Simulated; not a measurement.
## CaI2 (2H monolayer): band gap by G0W0 on PBE

How far does one-shot GW move the PBE gap of CaI2 (2H monolayer)?

Calculated with an electronic-structure code; PBE, then G0W0 on it, plane waves, PAW.

This is a report of a sequence of runs, with most program output left out.

In doubt: masses and optical values from hybrid runs of this build are listed as unsure (in some of the runs), which bears on the screening that GW takes from such a start.

## 1. The starting structure

The cell holds 3 atoms: 1 Ca and 2 I. Cell: a = 4.078 Å, b = 4.078 Å, c = 35.200 Å, α = 90.0°, β = 90.0°, γ = 120.0°. Vacuum lies along c.

The start is a generated structure, not a measured one. Spin-orbit coupling is left out unless a step names it. The default PAW set here is soft_2. Its files were made with PBE. The Coulomb interaction is cut off across the vacuum.

## 2. Relaxation

The structure is relaxed first.

This step: DFT, PBE, plane waves, PAW.

The input, input.yaml:

```yaml
crystal:
  lattice:
    - [4.07751534, 0.0, 0.0]
    - [-2.03875767, 3.5312318688, 0.0]
    - [0.0, 0.0, 35.2]
  atoms:
    - { symbol: Ca, position: [0.3333333333, 0.6666666667, 0.5] }
    - { symbol: I, position: [0.6666666667, 0.3333333333, 0.5565510807] }
    - { symbol: I, position: [0.6666666667, 0.3333333333, 0.4434489193] }
  periodic: [true, true, false]
kpoints:
  mp_grid: { grid: [6, 6, 1] }
hamiltonian:
  xc: pbe
scf:
  occupations: { method: fermi_dirac, width: 0.02 }
relax:
  f_tol: 0.01
  max_steps: 100
  cell: {}
output:
  write_density: true
  write_potential: true
  elf: true
  volumetric_format: npy
```

Launch:

```bash
$ dft run input.yaml --threads 4 --pin off --max-ram 13824MiB --backend cpu --events-out ev --progress --plain --runs-dir out
```

Elapsed: 17 s, on 4 threads of Arm Neoverse V1, shared host; peak memory 0.83 GiB; 63 s of CPU time.

The steps of the relaxation:

| step | energy less that of the first step (eV) | largest force component (eV/Å) | volume (Å³) |
| --- | --- | --- | --- |
| 1 | 0.0000 | 0.1642 | 506.83 |
| 2 | -0.1427 | 0.1061 | 543.50 |
| 3 | -0.1882 | 0.0551 | 575.00 |
| 4 | -0.1879 | 0.1162 | 587.16 |
| 5 | -0.1906 | 0.0058 | 580.96 |
| 6 | -0.1908 | 0.0008 | 583.99 |
| 7* | -0.1921 | 0.0008 | 583.99 |

Relaxation steps marked * repeat the geometry before them on a plane-wave basis chosen anew for their cell, so energy and pressure can jump there. Relaxation step 4 was tried and not accepted.

The run keeps the 12 symmetry operations that it works with, so distortions that break them were not tested.

```
cell as run  before  after  change
      a (Å)   4.078  4.377  +7.3 %
      b (Å)   4.078  4.377  +7.3 %
```

The atoms that moved most (Å, along periodic axes as changes of fractional coordinates times the final cell, across vacuum about the mean position):

| atom | dx | dy | dz | length |
| --- | --- | --- | --- | --- |
| I3 | 0.000 | 0.000 | 0.045 | 0.045 |
| I2 | 0.000 | 0.000 | -0.045 | 0.045 |

Final coordinates:

```xyz
3
Lattice="4.3769 0.0000 0.0000 -2.1884 3.7905 0.0000 0.0000 0.0000 35.2000" Properties=species:S:1:pos:R:3
Ca    0.0000    2.5270   17.6000
I     2.1884    1.2635   19.5456
I     2.1884    1.2635   15.6544
```

## 3. The PBE band structure

Levels along a band path and on the mesh show where this functional puts the band edges.

The cell differs from the one that the last finished run ended in (c 35.200 → 31.000 Å).

The input, input.yaml:

```yaml
crystal:
  lattice:
    - [4.3768936051, 0.0, 0.0]
    - [-2.1884468026, 3.7905010517, 0.0]
    - [0.0, 0.0, 31.0]
  atoms:
    - { symbol: Ca, position: [0.3333333333, 0.6666666667, 0.5] }
    - { symbol: I, position: [0.6666666667, 0.3333333333, 0.5627600542] }
    - { symbol: I, position: [0.6666666667, 0.3333333333, 0.4372399458] }
  periodic: [true, true, false]
kpoints:
  mp_grid: { grid: [6, 6, 1] }
  band_path:
    path:
      - [0, 0, 0]
      - [0.5, 0, 0]
      - [0.3333333333333, 0.3333333333333, 0]
      - [0, 0, 0]
    npoints: 10
hamiltonian:
  xc: pbe
scf:
  occupations: { method: fermi_dirac, width: 0.02 }
  n_extra_bands: 5
output:
  eigenvalues: true
  forces: true
  stress: true
  write_density: true
  write_potential: true
  elf: true
  volumetric_format: npy
```

Run time: 8.1 s. Hardware: 4 threads; peak memory 0.8 GiB.

Numbers from this step:

```yaml
filled_bands: 22
gap: 3.319 eV
valence_top_at: Γ
conduction_bottom_at: M
least_direct_gap: 3.488 eV
cell_height: 31 Å
thickness_between_outer_atoms: 3.891 Å
ionisation_potential_top_face: 6.727 eV
electron_affinity_top_face: 3.407 eV
```

Over mesh and path the gap is 3.319 eV, from k = Γ to k = (0.500, 0.000, 0.000). The least direct gap found is 3.488 eV, at k = (0.500, 0.000, 0.000). The program's warnings for this run: xc potential rough in thin density.

The electronic bands at the labelled points (eV, zero at the top of the highest nominally filled band):

| point | band 19 | band 20 | band 21 | band 22 | band 23 | band 24 | band 25 | band 26 |
| --- | --- | --- | --- | --- | --- | --- | --- | --- |
| Γ | -0.31 | -0.31 | 0.00 | 0.00 | 4.18 | 4.34 | 4.84 | 4.84 |
| halfway | -0.98 | -0.44 | -0.31 | -0.25 | 3.71 | 5.00 | 5.07 | 5.08 |
| M | -1.59 | -0.57 | -0.56 | -0.17 | 3.32 | 5.27 | 5.50 | 5.55 |
| halfway | -1.56 | -0.99 | -0.85 | -0.16 | 3.62 | 5.27 | 5.55 | 5.61 |
| K | -1.53 | -1.48 | -1.19 | -0.16 | 3.94 | 4.94 | 5.57 | 5.71 |
| halfway | -1.10 | -0.62 | -0.51 | -0.21 | 3.72 | 4.92 | 5.11 | 5.32 |
| Γ | -0.31 | -0.31 | 0.00 | 0.00 | 4.18 | 4.34 | 4.84 | 4.84 |

ELF in the ca plane at fractional y = 0.333, with atoms of I within 0.2 Å of it. It is the smooth field of the valence electrons, not physical close to the nuclei.

Ten even steps from '0' (0.00) to '9' (0.81), each cell a mean:
```
00000000000001358998999510279989987421000000
00000000000012589987789731488777899742000000
00000000000013699864468831587535799852100000
00000000000014799853347731586333699863100000
00000000000014699853357731587433799853100000
00000000000013689976678831588666899752000000
00000000000002468988899621389888998531000000
00000000000000136788987300148988875310000000
00000000000000001234442000013444321000000000
00000000000000000000110000000110000000000000
00000000000000000112221000001222100000000000
00000000000000023567774100026777643100000000
```
Columns run along c (16.0 Å, from fractional 0.21 to 0.73 of the cell), rows up along a (4.4 Å). Atoms in or near the plane, at fractional coordinates: I at (0.56, 0.67), I at (0.44, 0.67).

Electrostatic potential energy in the ca plane at fractional y = 0.333, with atoms of I within 0.2 Å of it. With pseudopotentials it is smooth inside the atoms' cores, unlike the true potential.

Values in eV, 7 rows by 16 columns, each cell a mean:
```
  0   0   0   0   0  -1  -8 -14  -5  -4 -10 -13  -2   0   0   0
  0   0   0   0   0  -1 -16 -14  -9  -3 -17 -15  -6   0   0   0
  0   0   0   0   0  -2 -15  -8 -10  -4 -15 -10  -7   0   0   0
  0   0   0   0   0  -1 -12 -19  -6  -4 -15 -18  -3   0   0   0
  0   0   0   0   0   0  -2  -5  -5  -6  -4  -4  -1   0   0   0
  0   0   0   0   0   0  -1  -2  -6  -8  -3  -1   0   0   0   0
  0   0   0   0   0   0  -1  -3  -5  -7  -3  -2   0   0   0   0
```
Columns run along c (16.0 Å, from fractional 0.21 to 0.73 of the cell; values clipped at the 3rd and 97th percentile), rows up along a (4.4 Å). Atoms in or near the plane, at fractional coordinates: I at (0.56, 0.67), I at (0.44, 0.67).

## 4. One-shot GW

G0W0 replaces the xc potential by a self-energy built once from the orbitals of the start. Levels are corrected in the window of bands that the input names, at points of the mesh.

This step: G0W0 on PBE, plane waves, PAW.

input.yaml, the sections that differ from step 3:

```yaml
kpoints:
  mp_grid: { grid: [6, 6, 1] }
scf:
  occupations: { method: fixed }
  convergence: { dr2_threshold: 1.0e-10 }
gw:
  n_empty_bands: 683
  ecut_chi: 70.0
  qp_bands: [v2, c2]
  qp_kpoints: band_edges
  screening: { model: contour_deformation }
# crystal, hamiltonian: as in step 3
# output: removed
```

Wall time 14 min (4 threads); peak memory 9.4 GiB.

Numbers from this step:

```
bands summed                                    : 705
plane waves in the screening matrix             : 625
q-points in the mesh                            : 36
G0W0 gap over the corrected points              : 5.982 eV
k of the valence top                            : 0, 0, 0
k of the conduction bottom                      : 0, -0.5, 0
starting gap on the mesh                        : 3.319 eV
Z at the valence top                            : 0.7978
Z at the conduction bottom                      : 0.8112
least direct G0W0 gap over the corrected points : 6.242 eV
```

Over all 7 irreducible mesh points the G0W0 gap is 5.982 eV, from k = Γ to k = (0.000, -0.500, 0.000). The PBE gap of this run on the mesh is 3.319 eV. The two states that bound the G0W0 gap lie that far apart at the start, so the correction of the gap is 5.982 − 3.319 = +2.663 eV. The program marks 2 of the 28 corrected levels as in doubt (energies apart), neither edge state among them.

Labels follow the order of the start: v1 is the top filled band, c1 the lowest empty one; levels that stay degenerate share a row, the window can cut a multiplet, doubted levels are not marked in this list, bands outside the window were not corrected, and the list may be a part of the corrected levels. Levels before and after the correction, in eV, zero at the valence-band top of each column:

```
           conduction bottom  valence top
Kohn-Sham               3.32         0.00
     G0W0               5.98         0.00
```

```csv
,level,occupation,energy (eV)
Kohn-Sham,Γ v2-v1,2,0.000
Kohn-Sham,Γ c1,0,4.185
Kohn-Sham,Γ c2,0,4.337
Kohn-Sham,(0 -0.5 0) v2,2,-0.560
Kohn-Sham,(0 -0.5 0) v1,2,-0.168
Kohn-Sham,(0 -0.5 0) c1,0,3.319
Kohn-Sham,(0 -0.5 0) c2,0,5.273
G0W0,Γ v2-v1,2,0.000
G0W0,Γ c1,0,6.322
G0W0,Γ c2,0,7.505
G0W0,(0 -0.5 0) v2,2,-0.676
G0W0,(0 -0.5 0) v1,2,-0.260
G0W0,(0 -0.5 0) c1,0,5.982
G0W0,(0 -0.5 0) c2,0,8.448
```

The parts of the quasiparticle energy for the two states that bound the G0W0 gap, in eV on the run's own scale (QP = start + Σx + Σc − Vxc, with Σc at the quasiparticle energy):

```csv
edge,k,band,start,Σx,Σc,Vxc,Z,QP
valence top,Γ,21,−6.726,−17.407,1.376,−14.671,0.798,−8.086
conduction bottom,"(0.000, -0.500, 0.000)",23,−3.407,−5.278,−3.557,−10.137,0.811,−2.104
```

## 5. Spin-orbit coupling

This run has two-component orbitals with spin-orbit coupling.

This step: DFT, PBE with spin-orbit coupling, plane waves, PAW.

input.yaml, the sections that differ from step 4:

```yaml
kpoints:
  mp_grid: { grid: [6, 6, 1] }
  band_path:
    path:
      - [0, 0, 0]
      - [0.5, 0, 0]
      - [0.3333333333333, 0.3333333333333, 0]
      - [0, 0, 0]
    npoints: 10
scf:
  occupations: { method: fixed }
  n_extra_bands: 10
magnetization:
  noncollinear: true
  spin_orbit: true
output:
  eigenvalues: true
  forces: true
  stress: true
# crystal, hamiltonian: as in step 4
# gw: removed
```

It took 57 s on 4 threads; peak memory 2.1 GiB.

Numbers from this step:

| Item | Value |
| --- | --- |
| filled bands | 44 |
| gap | 2.987 eV |
| valence top at | Γ |
| conduction bottom at | M |
| least direct gap | 3.319 eV |
| cell height | 31 Å |
| thickness between outer atoms | 3.891 Å |
| ionisation potential (top face) | 6.384 eV |
| electron affinity (top face) | 3.397 eV |

Over mesh and path the gap is 2.987 eV, from k = Γ to k = (0.500, 0.000, 0.000). The least direct gap found is 3.319 eV, at k = (0.500, 0.000, 0.000). PBE+SOC against PBE: 2.987 − 3.319 = −0.332 eV, with the same mesh, set of files (read in its fully relativistic form for the spin-orbit run) and cutoff, and both edges at the same k points.

## 6. The runs together

Each gap is the least one over the points named; times are wall times on shared hosts, not benchmarks. A G0W0 time includes the run's own self-consistent start. Rows marked * are further runs, not shown as steps, whose inputs differ from the G0W0 step on the same start in the columns given; solver thresholds can differ too. Symmetry makes (0.500, 0.000, 0.000) and (0.000, -0.500, 0.000) one point.

```csv
level,mesh,"files, cutoff","bands summed, screening",points,gap (eV),valence top,conduction bottom,least direct gap (eV),time
PBE,6×6×1,"soft_2 PAW, 420 eV",-,mesh and path,3.319,Γ,"(0.500, 0.000, 0.000)",3.488,8.1 s
PBE+SOC,6×6×1,"soft_2 PAW, 420 eV",-,mesh and path,2.987,Γ,"(0.500, 0.000, 0.000)",3.319,57 s
G0W0@PBE*,6×6×1,"soft_2 PAW, 420 eV","134, 21 eV",all 7 irreducible mesh points,5.742,Γ,"(0.000, -0.500, 0.000)",6.014,43 s
G0W0@PBE*,6×6×1,"soft_2 PAW, 420 eV","339, 42 eV",all 7 irreducible mesh points,5.808,Γ,"(0.000, -0.500, 0.000)",6.084,3 min
G0W0@PBE,6×6×1,"soft_2 PAW, 420 eV","705, 70 eV",all 7 irreducible mesh points,5.982,Γ,"(0.000, -0.500, 0.000)",6.242,14 min
G0W0@PBE*,3×3×1,"soft_2 PAW, 420 eV","339, 42 eV",all 3 irreducible mesh points,5.959,Γ,"(0.000, 0.333, 0.000)",6.009,48 s
```

## 7. What came out

- PBE gap over mesh and path: 3.319 eV, from k = Γ to k = (0.500, 0.000, 0.000)
- G0W0@PBE gap over all 7 irreducible mesh points: 5.982 eV, from k = Γ to k = (0.000, -0.500, 0.000)
- PBE+SOC gap over mesh and path: 2.987 eV
- GW settings: 6×6×1 mesh, 683 empty bands, screening to 70 eV
- known limits: finite bands, screening cutoff and k mesh; no spin-orbit coupling in G0W0; screening cutoff under 40 eV in some runs

In words: Over all 7 irreducible mesh points the G0W0 gap is 5.982 eV, from k = Γ to k = (0.000, -0.500, 0.000). The PBE gap of this run on the mesh is 3.319 eV. The two states that bound the G0W0 gap lie that far apart at the start, so the correction of the gap is 5.982 − 3.319 = +2.663 eV. The valence state moves by −8.086 − (−6.726) = −1.360 eV and the conduction state by −2.104 − (−3.407) = +1.303 eV, on the run's own scale; with 134 bands the edge states move by −0.821 and +1.601 eV, so the split between the edges depends on the bands and cutoff. Both edges that PBE shows over mesh and path lie at k points where levels were corrected. Levels at other points were not corrected, so a lower G0W0 gap elsewhere in the zone is not ruled out. From 134 bands and 21 eV to 705 bands and 70 eV the gap moves by 5.982 − 5.742 = +0.240 eV (rung by rung 5.742, 5.808, 5.982 eV); bands and screening cutoff rise together, so their parts are not told apart. A line in one over the bands through the two highest rungs gives 5.982 + (5.982 − 5.808) × 339 / (705 − 339) = 6.143 eV, and through the pair below 5.808 + (5.808 − 5.742) × 134 / (339 − 134) = 5.851 eV. The two differ by 0.292 eV, not under the 0.030 eV asked, so the law does not hold well over these rungs and the limit is not known. With the 3×3×1 mesh in place of the 6×6×1 mesh and all else as in the G0W0@PBE row with 339 bands, the gap differs by 5.959 − 5.808 = +0.151 eV, and that of the start by 3.481 − 3.319 = +0.162 eV; an edge lies at another k point, so this need not be the shift of one pair of states. G0W0 on other starts in this series, not shown as steps and not all at these settings: 6.137 eV on HSE06 (6×6×1, soft_2 PAW, 339 bands, 42 eV). PBE+SOC against PBE: 2.987 − 3.319 = −0.332 eV, with the same mesh, set of files (read in its fully relativistic form for the spin-orbit run) and cutoff, and both edges at the same k points. What spin-orbit coupling does to the G0W0 levels was not computed, so no sum with the G0W0 gap is formed. For the G0W0 step: the program marks 2 of the 28 corrected levels as in doubt (energies apart), neither edge state among them. The G0W0 runs are scalar-relativistic. G0W0 is shown with one set of atomic data (soft_2 PAW), so the error from the files is not known here. A screening cutoff under 40 eV is crude: G0W0@PBE with 134 bands at 21 eV. Failed or unusable runs on PBE in this series, left out of the table: G0W0@PBE (6×6×1 mesh, soft_2 PAW files, 420 eV, 1256 empty bands) reached its time limit after 25 min.

[Paths, hosts, dates, memory and timing lines, banners, echoed tables and standing remarks are left out of the program output.]

[Logs are printed without paths, hosts, clocks, repeated set-up lines and the standing remarks that a program may print on its own settings, such as how far it seeks lower states.]

[Runs of the session that timed out or met a known fault of the program may be left out.]

[Cells called generated may have been cut or substituted from an entry of the Crystallography Open Database or the Materials Project.]

[Hosts, paths, dates, database ids (printed as entryN), source tags and the programs' standing remarks are cut or masked in the printed files.]
